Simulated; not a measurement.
# Calculated records

```cif
data_cu2ni
_symmetry_space_group_name_H-M 'R32:H'
_symmetry_Int_Tables_number 155
_cell_length_a 4.3749
_cell_length_b 4.3749
_cell_length_c 12.5313
_cell_angle_alpha 90.000
_cell_angle_beta 90.000
_cell_angle_gamma 120.000
_cell_volume 207.71
loop_
_atom_site_label
_atom_site_type_symbol
_atom_site_symmetry_multiplicity
_atom_site_Wyckoff_symbol
_atom_site_fract_x
_atom_site_fract_y
_atom_site_fract_z
_atom_site_occupancy
Cu1 Cu 9 d 0.33192 0.33192 0.00000 1
Cu2 Cu 3 b 0.66667 0.33333 0.83333 1
Ni1 Ni 6 c 0.00000 0.00000 0.83327 1
_calc_subject 'Cu2Ni, from a guessed structure to a relaxed one'
_calc_method 'DFT, PBE, plane-wave PAW, files of the set soft_1, scalar-relativistic, ferromagnetic start, cell and ions relaxed at zero pressure; PAW set soft_1'
_calc_program 'unnamed code'
_calc_settings 'cutoff 420 eV, 8×8×8 k-mesh, Fermi-Dirac occupations, smearing width 0.05 eV, collinear spin, PAW set soft 1, starting moments 0.6 0.6 0.6 0.6 1 1 μB'
_calc_cost '1 run, 3 min in all on 4 threads of Intel Xeon Platinum 8375C at 2.90GHz (Ice Lake), shared host (the runs of this entry)'
_calc_notes 'The program’s warnings: seeded moment not kept.'
_calc_space_group_relaxed 'R32'
_calc_conventional_cell 'a = 4.375, b = 4.375, c = 12.531 Å; α = 90.0°, β = 90.0°, γ = 120.0°'
_calc_volume_per_atom '11.54 Å³ (guess 10.45)'
_calc_total_moment '0.00 μB in the cell of 6 atoms'
```

```cif
data_cu2ni
_symmetry_space_group_name_H-M 'Cmcm'
_symmetry_Int_Tables_number 63
_cell_length_a 2.5362
_cell_length_b 13.1294
_cell_length_c 4.1609
_cell_angle_alpha 90.000
_cell_angle_beta 90.000
_cell_angle_gamma 90.000
_cell_volume 138.55
loop_
_atom_site_label
_atom_site_type_symbol
_atom_site_symmetry_multiplicity
_atom_site_Wyckoff_symbol
_atom_site_fract_x
_atom_site_fract_y
_atom_site_fract_z
_atom_site_occupancy
Cu1 Cu 4 c 0.50000 0.60955 0.75000 1
Cu2 Cu 4 c 0.00000 0.77981 0.75000 1
Ni1 Ni 4 c 0.50000 0.94552 0.75000 1
_calc_subject 'A hypothetical structure for Cu2Ni'
_calc_method 'DFT, PBE, plane-wave PAW, files of the set soft_1, scalar-relativistic, ferromagnetic start, cell and ions relaxed at zero pressure; PAW set soft_1'
_calc_program 'unnamed code'
_calc_settings 'cutoff 420 eV, 10×10×7 k-mesh, Fermi-Dirac occupations, smearing width 0.05 eV, collinear spin, PAW set soft 1, starting moments 0.6 0.6 0.6 0.6 1 1 μB'
_calc_cost '1 run, 5.1 min in all on 4 threads of Intel Xeon Platinum 8375C at 2.90GHz (Ice Lake), shared host (the runs of this entry)'
_calc_notes 'In doubt: warnings of the run leave room for a lower electronic state, so energies may not be the lowest and differences between runs may mislead. The program’s warnings: earlier solves read negative, negative dielectric reading and seeded moment not kept.'
_calc_space_group_relaxed 'Cmcm'
_calc_conventional_cell 'a = 2.536, b = 13.129, c = 4.161 Å; α = 90.0°, β = 90.0°, γ = 90.0°'
_calc_volume_per_atom '11.55 Å³ (guess 9.91)'
_calc_total_moment '0.00 μB in the cell of 6 atoms'
```

```cif
data_cu2ni
_symmetry_space_group_name_H-M 'P-6m2'
_symmetry_Int_Tables_number 187
_cell_length_a 2.5216
_cell_length_b 2.5216
_cell_length_c 12.5678
_cell_angle_alpha 90.000
_cell_angle_beta 90.000
_cell_angle_gamma 120.000
_cell_volume 69.21
loop_
_atom_site_label
_atom_site_type_symbol
_atom_site_symmetry_multiplicity
_atom_site_Wyckoff_symbol
_atom_site_fract_x
_atom_site_fract_y
_atom_site_fract_z
_atom_site_occupancy
Cu1 Cu 2 i 0.66667 0.33333 0.66991 1
Cu2 Cu 1 e 0.66667 0.33333 0.00000 1
Cu3 Cu 1 b 0.00000 0.00000 0.50000 1
Ni1 Ni 2 g 0.00000 0.00000 0.83455 1
_calc_subject 'Cu2Ni, from a guessed structure to a relaxed one'
_calc_method 'DFT, PBE, plane-wave PAW, files of the set soft_1, scalar-relativistic, ferromagnetic start, cell and ions relaxed at zero pressure; PAW set soft_1'
_calc_program 'unnamed code'
_calc_settings 'cutoff 420 eV, 12×12×3 k-mesh, Fermi-Dirac occupations, smearing width 0.05 eV, collinear spin, PAW set soft 1, starting moments 0.6 0.6 0.6 0.6 1 1 μB'
_calc_cost '1 run, 89 s in all on 4 threads of Intel Xeon Platinum 8375C at 2.90GHz (Ice Lake), shared host (the runs of this entry)'
_calc_notes 'The run is spin-polarised, with a total moment of 0.15 μB a cell (absolute 0.20). The program’s warnings: seeded moment not kept.'
_calc_space_group_relaxed 'P-6m2'
_calc_conventional_cell 'a = 2.522, b = 2.522, c = 12.568 Å; α = 90.0°, β = 90.0°, γ = 120.0°'
_calc_volume_per_atom '11.53 Å³ (guess 10.51)'
_calc_total_moment '0.15 μB in the cell of 6 atoms'
```

[Logs are printed without paths, hosts, clocks, repeated set-up lines and the standing remarks that a program may print on its own settings, such as how far it seeks lower states.]

[Hosts, paths, dates, database ids (printed as entryN), source tags and the programs' standing remarks are cut or masked in the printed files.]
